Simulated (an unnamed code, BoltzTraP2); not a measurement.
# Carriers in NaMgI3 (invented, perovskite type)

Wanted: the gap, valleys, effective masses and constant-relaxation-time transport of NaMgI3 (invented, perovskite type).

Program: the unnamed code. Level of theory: DFT PBE, scalar-relativistic, plane waves, PAW. Results are calculated unless marked as measured.

## 1. Starting point

The structure is cubic, space group Pm-3m (No. 221). Conventional cell: a = 5.840 Å, b = 5.840 Å, c = 5.840 Å, α = 90.00°, β = 90.00°, γ = 90.00°. Na has 12 I at 4.13 Å nearest. Nearest to Mg lie 6 I at 2.92 Å. Nearest to I lie 2 Mg at 2.92 Å. Farther neighbours and most contacts between anions are not listed.

## 2. A first look on a coarse mesh

A cheap first run: it tells metal from semiconductor and sets the mesh and the occupations of what follows.

The input, input.yaml:

```yaml
crystal:
  lattice:
    - [5.84, 0.0, 0.0]
    - [0.0, 5.84, 0.0]
    - [0.0, 0.0, 5.84]
  atoms:
    - { symbol: Na, position: [0.0, 0.0, 0.0] }
    - { symbol: Mg, position: [0.5, 0.5, 0.5] }
    - { symbol: I, position: [0.5, 0.5, 0.0] }
    - { symbol: I, position: [0.5, 0.0, 0.5] }
    - { symbol: I, position: [0.0, 0.5, 0.5] }
kpoints:
  mp_grid: { grid: [4, 4, 4] }
hamiltonian:
  xc: pbe
scf:
  occupations: { method: gaussian, width: 0.1 }
output:
  forces: true
  stress: true
  eigenvalues: true
```

Run with:

```console
$ dft run input.yaml --threads 4 --pin off --max-ram 9216MiB --backend cpu --events-out ev --progress --plain --runs-dir out
```

Numbers of over 12 decimals in the logs are rounded to 6 here.

What it wrote:

```text
Engine: dft, aarch64-unknown-linux-gnu
Pseudopotentials: kind: paw
Pseudopotential: Na, paw, valence charge 9, recommended cutoff 420 eV (normal), Na.paw
Pseudopotential: Mg, paw, valence charge 10, recommended cutoff 420 eV (normal), Mg.paw
Pseudopotential: I, paw, valence charge 17, recommended cutoff 420 eV (normal), I.paw
Functional definition: PBE
  parameter kappa = 0.804
  parameter beta = 0.066725
  exchange = pbe_x(kappa = kappa, mu = beta*pi^2/3)
  correlation = pbe_c(beta = beta)
Crystal: 5 atoms, lattice volume = 199.177 Å³
Basis set: ecut = 420 eV, 3887 PW (Γ), exchange–correlation on 80×80×80 points (8 copies of the dense FFT grid, shifted against one another)
Bands: 42, of which v1, the nominal top of the filled ones, is band 35 counted from 1 (34 counted from 0)
Symmetry: 48 space group operations
Space group: Pm-3m (ITA 221), of the structure as read, at distance tolerance 5.8e-5 Å
k-points: 10 of 64
Non-local potential: Na, projectors of the file, l = 0: 3, l = 1: 2, l = 2: 1
Non-local potential: Mg, projectors of the file, l = 0: 3, l = 1: 2, l = 2: 1
Non-local potential: I, projectors of the file, l = 0: 2, l = 1: 2, l = 2: 2, l = 3: 2
PAW form: soft (Blöchl's): semilocal exchange-correlation on the pseudo side does not see the compensation charge
PAW one-centre angular grid: Na, 110 points (default); XC on 64 Gauss nodes
PAW one-centre angular grid: Mg, 110 points (default); XC on 64 Gauss nodes
PAW one-centre angular grid: I, 590 points (default); XC on 64 Gauss nodes
Initial density: superposition of atomic densities (neutral atoms: chi_scale 0, normalization atom), corrected by the library's trained network
Initial wavefunctions: pseudopotential atomic-orbital guess
Functional: x = pbe(κ = 0.804, μ = 0.219515), c = pbe(β = 0.066725)
SCF iter   1: F=—  HF=-25953.661744 eV  |F-HF|=—  |Δ(HF+E_count)|=         —  Δρ=7.65e-4  dr2=2.44e-3  ethr=1.77e-3  ⟨swp⟩=10.2  Hψ=1938  notcnv=0
preconditioner: auto → Resta (q_TF=auto, 2.292 Å⁻¹)  ε∞=3.0  [insulator: Δε(μ)=1.164 eV  Ē_g=9.229 eV  σ=0.100 eV  W_gap=1.00  n_scr=32 (ndim 8)  ℏωp=12.9 eV  f_vac=0.220  D(μ)=0.00/eV (n_scr^D=0)  ε∞_Penn≈3.0]
SCF iter   2: F=—  HF=-25953.662454 eV  |F-HF|=—  |Δ(HF+E_count)|=   7.10e-4  Δρ=4.53e-4  dr2=9.94e-4  ethr=3.48e-6  ⟨swp⟩=3.1  Hψ=831  notcnv=0  defer=1
SCF iter   3: F=—  HF=-25953.662855 eV  |F-HF|=—  |Δ(HF+E_count)|=   4.01e-4  Δρ=1.72e-4  dr2=9.21e-5  ethr=1.42e-6  ⟨swp⟩=2.0  Hψ=519  notcnv=0
automatic band count: iteration 3 solves 41 bands in place of 42: the levels show a gap, and the empty bands left out lie too high to hold charge; the band table lists the bands solved (type scf.n_extra_bands for more)
SCF iter   4: F=—  HF=-25953.663011 eV  |F-HF|=—  |Δ(HF+E_count)|=   1.56e-4  Δρ=8.49e-5  dr2=3.04e-5  ethr=1.32e-7  ⟨swp⟩=2.0  Hψ=476  notcnv=0
SCF iter   5: F=—  HF=-25953.663014 eV  |F-HF|=—  |Δ(HF+E_count)|=   3.05e-6  Δρ=1.87e-5  dr2=7.73e-7  ethr=4.34e-8  ⟨swp⟩=2.0  Hψ=506  notcnv=0
SCF iter   6: F=—  HF=-25953.663014 eV  |F-HF|=—  |Δ(HF+E_count)|=   5.29e-8  Δρ=8.29e-6  dr2=1.53e-7  ethr=1.10e-9  ⟨swp⟩=2.0  Hψ=741  notcnv=0
SCF iter   7: F=-25953.663014 eV  HF=-25953.663014 eV  |F-HF|=2.26e-10  |Δ(HF+E_count)|=   5.68e-8  Δρ=1.99e-6  dr2=1.13e-8  ethr=1.43e-10  ⟨swp⟩=10.5  Hψ=1723  notcnv=0
SCF 1 converged in 7 iterations: F = -25953.663014 eV  dr2 = 1.13e-8
  greatest PAW one-centre occupation: 1.000 electrons in one spin orbital (limit 2), on the Mg atom at site 1 (counted from 0), in its partial waves of l = 0
SCF converged after 7 iterations
Free energy (F): -25953.663014 eV
Harris-Foulkes:  -25953.663014 eV  (|F-HF|=2.26e-10)
Internal energy: -25953.663014 eV  (E = F + TS)
E sigma→0 (E₀):  -25953.663014 eV
Fermi energy:    3.976453 eV
--- Per-component energies (eV) ---
  E_band       = -1832.817292
  E_kinetic    = 761.990678
  E_local      = -9915.797420  (includes V_loc(G=0)·N_el)
  E_nonlocal   = -60.905158
  E_hartree    = 4588.500094
  E_xc         = -451.338011
  E_vxc        = -472.242259  (∫ρ·V_xc dr)
  E_paw        = -15007.105752  (= ΣΔE_a)
  E_vpaw       = -1322.860189  (= ΣTr[D̂ρ^β])
  E_aug_tail   = -0.000081  (compensation charges beyond the density's cutoff)
  E_ewald      = -5869.007363
  E_smearing   = -0.000000  (= −TS)
  E_closure    = -0.000000  (closes the sum)
  Σ components = -25953.663014   (vs F -25953.663014, Δ=0.00e0)
--- Forces (eV/Å), atoms counted from 1 ---
  atom   1  Na    -0.00000000     0.00000000     0.00000000
  atom   2  Mg     0.00000000    -0.00000000     0.00000000
  atom   3  I      0.00000000    -0.00000000    -0.00000000
  atom   4  I     -0.00000000    -0.00000000     0.00000000
  atom   5  I      0.00000000     0.00000000    -0.00000000
  max |Σ_I F_I| component: 1.21e-28 eV/Å
--- Stress (GPa, compression-positive) ---
       -0.231713       0.000000       0.000000
        0.000000      -0.231713       0.000000
        0.000000       0.000000      -0.231713
  P = ⅓ Tr σ = -0.2317 GPa (-2.317 kbar)
--- Band table (eV; the first three rows and the last of 10) ---
  k-point 0: bands = [... 31 lower, 2.5630, 2.8542, 2.8542, 2.8542, 4.5553, 5.7946, 8.8076, 8.8076, ... 2 higher]
  k-point 1: bands = [... 31 lower, 2.3690, 2.4526, 2.7704, 2.7704, 5.4062, 6.5074, 8.7546, 8.9677, ... 2 higher]
  k-point 2: bands = [... 31 lower, 2.0929, 2.3500, 2.7553, 2.7553, 6.7174, 7.1411, 7.9542, 9.1853, ... 2 higher]
  k-point 9: bands = [... 31 lower, 2.3801, 3.3822, 3.3822, 3.3822, 6.0221, 7.8058, 7.8058, 7.8058, ... 2 higher]
```

Wall time 1.6 s (4 threads of Arm Neoverse V2, shared host); peak memory 0.51 GiB; 4.3 s of CPU time.

This step gave:

* free energy: -25953.6630 eV
* pressure: -0.2317 GPa
* energy per atom: -5190.7326 eV
* volume per atom: 39.84 Å³
* VBM k: -0.5, -0.5, -0.5
* CBM k: 0, 0, 0
* gap on the ground-state mesh: 1.173 eV
* direct gap on the ground-state mesh: 1.701 eV

The cell starts near rest (-0.2 GPa), and the mesh shows a gap of 1.17 eV.

## 3. Relaxation

Band edges move by tens of meV for each per cent of volume, so cell and ions are relaxed before anything is read from the bands.

input.yaml, the sections that differ from step 2:

```yaml
kpoints:
  mp_grid: { grid: [6, 6, 6] }
scf:
  occupations: { method: gaussian, width: 0.02 }
relax:
  adjacent_minimum: "off"
  f_tol: 0.005
  max_steps: 80
  cell: { stress_tol: 0.05 }
# crystal, hamiltonian, output: as in step 2
```

What it wrote:

```text
[...]
Crystal: 5 atoms, lattice volume = 199.177 Å³
Basis set: ecut = 420 eV, 3887 PW (Γ), exchange–correlation on 80×80×80 points (8 copies of the dense FFT grid, shifted against one another)
Bands: 42, of which v1, the nominal top of the filled ones, is band 35 counted from 1 (34 counted from 0)
Symmetry: 48 space group operations
[...]
k-points: 20 of 216
[...]
SCF iter   1: F=—  HF=-25953.663245 eV  |F-HF|=—  |Δ(HF+E_count)|=         —  Δρ=7.81e-4  dr2=2.54e-3  ethr=1.77e-3  ⟨swp⟩=11.0  Hψ=3961  notcnv=0  defer=1
[...]
SCF iter   7: F=-25953.663755 eV  HF=-25953.663755 eV  |F-HF|=5.70e-9  |Δ(HF+E_count)|=   7.01e-8  Δρ=2.13e-6  dr2=1.60e-8  ethr=1.43e-10  ⟨swp⟩=11.7  Hψ=3653  notcnv=0
SCF 1 converged in 7 iterations: F = -25953.663755 eV  dr2 = 1.60e-8
[...]
relax step   1: F+E_penalty+E_count = -25953.66375499 eV  Δ(F+E_penalty+E_count) = +0.000e0 eV  max|allowed force component| = 2.775e-28 eV/Å  Δτ_max = 0.0000 Å  P = -0.232 GPa  Ω = 199.177 Å³  (7 SCF iters, dr2 threshold 1.00e-7 eV, accepted)
Crystal: 5 atoms, lattice volume = 197.951 Å³
[...]
iter 1 solved again at ethr=2.30e-7 eV; its pass at ethr=3.10e-3 eV (dr2=1.61e-4 eV) is discarded
[...]
SCF iter   5: F=-25953.665187 eV  HF=-25953.665187 eV  |F-HF|=5.68e-9  |Δ(HF+E_count)|=   1.01e-9  Δρ=2.33e-6  dr2=9.21e-9  ethr=1.93e-10  ⟨swp⟩=6.8  Hψ=3328  notcnv=0
SCF 2 converged in 5 iterations: F = -25953.665187 eV  dr2 = 9.21e-9
relax step   2: F+E_penalty+E_count = -25953.66518739 eV  Δ(F+E_penalty+E_count) = -1.432e-3 eV  max|allowed force component| = 8.278e-29 eV/Å  Δτ_max = 0.0000 Å  P = -0.119 GPa  Ω = 197.951 Å³  energy of the carried Pulay correction = +8.643e-5 eV  (5 SCF iters, dr2 threshold 1.35e-7 eV, accepted)
Crystal: 5 atoms, lattice volume = 196.679 Å³
[...]
SCF iter   5: F=-25953.665742 eV  HF=-25953.665742 eV  |F-HF|=6.04e-9  |Δ(HF+E_count)|=   2.44e-9  Δρ=2.50e-6  dr2=1.06e-8  ethr=5.05e-11  ⟨swp⟩=4.9  Hψ=3977  notcnv=0
SCF 3 converged in 5 iterations: F = -25953.665742 eV  dr2 = 1.06e-8
relax step   3: F+E_penalty+E_count = -25953.66574191 eV  Δ(F+E_penalty+E_count) = -5.545e-4 eV  max|allowed force component| = 8.612e-30 eV/Å  Δτ_max = 0.0000 Å  P = +0.003 GPa  Ω = 196.679 Å³  energy of the carried Pulay correction = +1.766e-4 eV  (5 SCF iters, dr2 threshold 3.54e-8 eV, accepted)
[...]
SCF iter   1: F=—  HF=-25953.665452 eV  |F-HF|=—  |Δ(HF+E_count)|=         —  Δρ=9.38e-6  dr2=5.10e-8  ethr=3.06e-7  ⟨swp⟩=3.5  Hψ=6123  notcnv=0
eigensolver tolerance schedule: the retry pair's looser diagonalisation over-reported the residual by 4202.65 of it (diagonalisation noise at 0.71 of the residual, at the tolerance the schedule requests for it); recorded, not acted on — ethr = c·dr2/N_el stays at c = 1.0e-1
[...]
SCF iter   2: F=—  HF=-25953.665554 eV  |F-HF|=—  |Δ(HF+E_count)|=   1.02e-4  Δρ=4.46e-6  dr2=1.51e-8  ethr=7.28e-11  ⟨swp⟩=3.5  Hψ=1922  notcnv=0
[...]
SCF iter   6: F=-25953.665554 eV  HF=-25953.665554 eV  |F-HF|=3.64e-12  |Δ(HF+E_count)|=  8.73e-11  Δρ=2.93e-8  dr2=1.81e-12  ethr=1.00e-12  ⟨swp⟩=5.7  Hψ=2833  notcnv=0
SCF 4 converged in 6 iterations: F = -25953.665554 eV  dr2 = 1.81e-12
relax step   4: F+E_penalty+E_count = -25953.66555445 eV  Δ(F+E_penalty+E_count) = +1.875e-4 eV  max|allowed force component| = 1.386e-29 eV/Å  Δτ_max = 0.0000 Å  P = +0.003 GPa  Ω = 196.679 Å³  stress off target by 3.36e-3 GPa  SCF on the basis re-selected at this cell (its energy is not comparable with the rows above)  (6 SCF iters)
basis re-selected at this cell: Δ(F+E_penalty+E_count) = +1.875e-4 eV, ΔP = +0.001 GPa vs the last step (what re-selecting the basis moved, of the pressure what is left beyond the Pulay correction that the steps carried, after the strain that the cell walked since its last selection, with what the two solves' SCF thresholds leave and, on support functions, any second-order correction that the steps lacked; it is no m [...]
SCF converged after 6 iterations
Free energy (F): -25953.665554 eV
[...]
Internal energy: -25953.665554 eV  (E = F + TS)
E sigma→0 (E₀):  -25953.665554 eV
Fermi energy:    4.099448 eV
[...]
--- Stress (GPa, compression-positive) ---
        0.003358       0.000000       0.000000
        0.000000       0.003358      -0.000000
        0.000000      -0.000000       0.003358
  P = ⅓ Tr σ = 0.0034 GPa (0.034 kbar)
--- Band table (eV; the first three rows and the last of 20) ---
  k-point 0: bands = [... 31 lower, 2.6660, 2.9673, 2.9673, 2.9673, 4.6940, 5.9194, 8.9036, 8.9036, ... 3 higher]
  k-point 1: bands = [... 31 lower, 2.5821, 2.6078, 2.9086, 2.9086, 5.1245, 6.2792, 8.9794, 9.0651, ... 3 higher]
  k-point 2: bands = [... 31 lower, 2.3322, 2.4979, 2.8691, 2.8691, 6.0209, 7.0552, 8.5299, 9.1644, ... 3 higher]
  k-point 19: bands = [... 31 lower, 2.4903, 3.5045, 3.5045, 3.5045, 6.1238, 7.9397, 7.9397, 7.9397, ... 3 higher]
--- Relaxed structure (3 steps of the walk, 3 accepted, 1 SCFs on fresh bases) ---
  F+E_penalty+E_count = -25953.66555445 eV   max|allowed force component| = 1.386e-29 eV/Å   (the final SCF, on the basis selected at the relaxed cell)
  cell:  # Å, volume = 196.6794 Å³
    - [5.815490, 0, 0]
    - [0, 5.815490, 0.0]
    - [0, 0.0, 5.815490]
  atoms:
    - { symbol: Na, position: [0, 0, 0] }
    - { symbol: Mg, position: [0.5, 0.5, 0.5] }
    - { symbol: I, position: [0.5, 0.5, 0] }
    - { symbol: I, position: [0.5, 0, 0.5] }
    - { symbol: I, position: [0, 0.5, 0.5] }
```

Wall time 8.3 s (4 threads); peak memory 0.58 GiB; 31 s of CPU time.

The steps of the relaxation:

```csv
step,energy less that of the first step (eV),largest force component (eV/Å),pressure (GPa),volume (Å³)
1,0.0000,0.0000,-0.23,199.18
2,-0.0014,0.0000,-0.12,197.95
3,-0.0020,0.0000,0.00,196.68
4*,-0.0018,0.0000,0.00,196.68
```

Relaxation steps marked * repeat the geometry before them on a plane-wave basis chosen anew for their cell, so energy and pressure can jump there.

The run keeps the 48 symmetry operations that it works with, so distortions that break them were not tested.

```csv
"conventional cell, symmetrised",before,after,change
a (Å),5.840,5.815,-0.4 %
b (Å),5.840,5.815,-0.4 %
c (Å),5.840,5.815,-0.4 %
volume (Å³/atom),39.84,39.34,-1.3 %
```

The relaxed structure:

```xyz
5
Lattice="5.8155 0.0000 0.0000 0.0000 5.8155 0.0000 0.0000 0.0000 5.8155" Properties=species:S:1:pos:R:3 pbc="T T T"
Na    0.0000    0.0000    0.0000
Mg    2.9077    2.9077    2.9077
I     2.9077    2.9077    0.0000
I     2.9077    0.0000    2.9077
I     0.0000    2.9077    2.9077
```

Numbers from this step:

```yaml
free_energy: -25953.6656 eV
pressure: 0.003358 GPa
energy_per_atom: -5190.7331 eV
volume_per_atom: 39.34 Å³
gap_on_the_ground_state_mesh: 1.190 eV
direct_gap_on_the_ground_state_mesh: 1.727 eV
```

The relaxation ends with a pressure of 0.00 GPa.

## 4. Tight relaxation

The runs that follow take small differences, which need a base closer to rest than an ordinary relaxation gives.

The input, input.yaml:

```yaml
crystal:
  lattice:
    - [5.8154901509, 0.0, 0.0]
    - [0.0, 5.8154901509, 0.0]
    - [0.0, 0.0, 5.8154901509]
  atoms:
    - { symbol: Na, position: [0.0, 0.0, 0.0] }
    - { symbol: Mg, position: [0.5, 0.5, 0.5] }
    - { symbol: I, position: [0.5, 0.5, 0.0] }
    - { symbol: I, position: [0.5, 0.0, 0.5] }
    - { symbol: I, position: [0.0, 0.5, 0.5] }
kpoints:
  mp_grid: { grid: [6, 6, 6] }
hamiltonian:
  xc: pbe
scf:
  occupations: { method: fixed }
output:
  forces: true
  stress: true
  eigenvalues: true
relax:
  adjacent_minimum: "off"
  f_tol: 0.001
  max_steps: 60
  cell: { stress_tol: 0.01 }
```

What it wrote:

```text
[...]
Crystal: 5 atoms, lattice volume = 196.679 Å³
Basis set: ecut = 420 eV, 3887 PW (Γ), exchange–correlation on 80×80×80 points (8 copies of the dense FFT grid, shifted against one another)
Bands: 42, of which v1, the nominal top of the filled ones, is band 35 counted from 1 (34 counted from 0)
Symmetry: 48 space group operations
[...]
k-points: 20 of 216
[...]
--- Relaxed structure (1 steps of the walk, 1 accepted, 1 SCFs on fresh bases) ---
[...]
cell:  # Å, volume = 196.6794 Å³
    - [5.8154901509, 0.0, 0.0]
    - [0.0, 5.8154901509, 0.0]
    - [0.0, 0.0, 5.8154901509]
  atoms:
    - { symbol: Na, position: [0.0, 0.0, 0.0] }
    - { symbol: Mg, position: [0.5, 0.5, 0.5] }
    - { symbol: I, position: [0.5, 0.5, 0.0] }
    - { symbol: I, position: [0.5, 0.0, 0.5] }
    - { symbol: I, position: [0.0, 0.5, 0.5] }
[key lines of the parts left out:]
SCF converged after 7 iterations
Free energy (F): -25953.665554 eV
Fermi energy:    3.504490 eV
P = ⅓ Tr σ = 0.0034 GPa (0.034 kbar)
```

Run time: 5.1 s. Hardware: 4 threads; peak memory 0.56 GiB.

Little changed from the start: no atom moved by 0.005 Å and no cell edge by 0.1 %.

This step gave:

- pressure: 0.003359 GPa

## 5. Bands over the whole zone

A mesh of 10×10×10 points at fixed density shows where the extrema lie and feeds the interpolation.

input.yaml, the sections that differ from step 4:

```yaml
kpoints:
  mp_grid: { grid: [6, 6, 6] }
  band_path:
    path:
      - [[0.0, 0.0, 0.0], [0.0, 0.5, 0.0], [0.5, 0.5, 0.0], [0.0, 0.0, 0.0], [0.5, 0.5, 0.5], [0.0, 0.5, 0.0]]
      - [[0.5, 0.5, 0.5], [0.5, 0.5, 0.0]]
    npoints: 8
scf:
  occupations: { method: gaussian, width: 0.01 }
  n_extra_bands: 11
output:
  eigenvalues: true
  boltztrap: { nscf_kmesh: [10, 10, 10] }
checkpoint:
  read: start.run
  write: ck
  compress: false
  write_wavefunctions: false
  write_every: 100000
# crystal, hamiltonian: as in step 4
# relax: removed
```

What it wrote:

```text
Warning: checkpoint.read: basis.xc_grid differs: saved 2, current 1 (points along each axis for each point of the dense box; where the key is left out runs that use forces, runs that use the stress, dielectric runs by a finite field, finite-displacement phonons, runs of phonons.displacement_patterns under a GGA or a meta-GGA, phonons by method: dfpt, dielectric runs by the response, runs on support functions, runs on [...]
[...]
Crystal: 5 atoms, lattice volume = 196.679 Å³
Basis set: ecut = 420 eV, 3887 PW (Γ)
Bands: 46, of which v1, the nominal top of the filled ones, is band 35 counted from 1 (34 counted from 0)
Symmetry: 48 space group operations
[...]
k-points: 20 of 216
[...]
SCF iter   3: F=-25953.665530 eV  HF=-25953.665530 eV  |F-HF|=4.29e-10  |Δ(HF+E_count)|=   6.18e-9  Δρ=4.98e-7  dr2=3.61e-10  ethr=5.98e-12  ⟨swp⟩=1.0  Hψ=2601  notcnv=0
SCF 1 converged in 3 iterations: F = -25953.665530 eV  dr2 = 3.61e-10
[...]
NSCF: frozen V_eff on 50 k-points
[...]
SCF converged after 3 iterations
Free energy (F): -25953.665530 eV
[...]
Internal energy: -25953.665530 eV  (E = F + TS)
E sigma→0 (E₀):  -25953.665530 eV
Fermi energy:    4.099359 eV
[...]
--- Band table (eV; the first three rows and the last of 20) ---
  k-point 0: bands = [... 31 lower, 2.6660, 2.9674, 2.9674, 2.9674, 4.6941, 5.9195, 8.9036, 8.9036, ... 7 higher]
  k-point 1: bands = [... 31 lower, 2.5821, 2.6078, 2.9086, 2.9086, 5.1246, 6.2794, 8.9794, 9.0652, ... 7 higher]
  k-point 2: bands = [... 31 lower, 2.3323, 2.4979, 2.8692, 2.8692, 6.0210, 7.0553, 8.5300, 9.1644, ... 7 higher]
  k-point 19: bands = [... 31 lower, 2.4905, 3.5045, 3.5045, 3.5045, 6.1240, 7.9398, 7.9398, 7.9398, ... 7 higher]
```

Elapsed: 7.9 s, on 4 threads; peak memory 0.56 GiB; 30 s of CPU time.

This step gave:

| Quantity | Value |
| --- | --- |
| free energy | -25953.6655 eV |

The electronic bands at the labelled points (eV, zero at the Fermi level of the run; v1 is the highest filled band, c1 the lowest empty one):

```csv
point,v4,v3,v2,v1,c1,c2,c3,c4
Γ,-1.43,-1.13,-1.13,-1.13,0.59,1.82,4.80,4.80
halfway,-1.63,-1.55,-1.22,-1.22,1.44,2.55,4.77,4.97
X,-1.92,-1.65,-1.23,-1.23,2.77,3.17,3.98,5.18
halfway,-1.90,-1.54,-1.43,-1.00,3.19,3.25,4.62,4.99
M,-1.88,-1.88,-1.62,-0.61,3.28,4.50,4.53,4.53
halfway,-1.67,-1.46,-1.43,-1.04,1.98,3.01,4.94,5.11
Γ,-1.43,-1.13,-1.13,-1.13,0.59,1.82,4.80,4.80
halfway,-2.19,-1.05,-1.02,-1.02,2.34,3.04,4.25,5.50
R,-1.61,-0.59,-0.59,-0.59,2.02,3.84,3.84,3.84
halfway,-1.88,-1.16,-1.02,-0.92,2.83,3.40,4.61,4.77
X,-1.92,-1.65,-1.23,-1.23,2.77,3.17,3.98,5.18
jump to R,-1.61,-0.59,-0.59,-0.59,2.02,3.84,3.84,3.84
halfway,-1.62,-1.04,-1.04,-0.60,2.48,4.22,4.22,4.31
M,-1.88,-1.88,-1.62,-0.61,3.28,4.50,4.53,4.53
```

On this path the gap is indirect, 1.19 eV, with the valence top at R and the conduction bottom at Γ. The least direct gap is 1.73 eV.

(Continued in part 2 of 2.)

[Launcher and loader lines and one remark on files are left out of these logs.]

[Logs are printed without paths, hosts, clocks, repeated set-up lines and the standing remarks that a program may print on its own settings, such as how far it seeks lower states.]

[Hosts, paths, dates, database ids (printed as entryN), source tags and the programs' standing remarks are cut or masked in the printed files.]
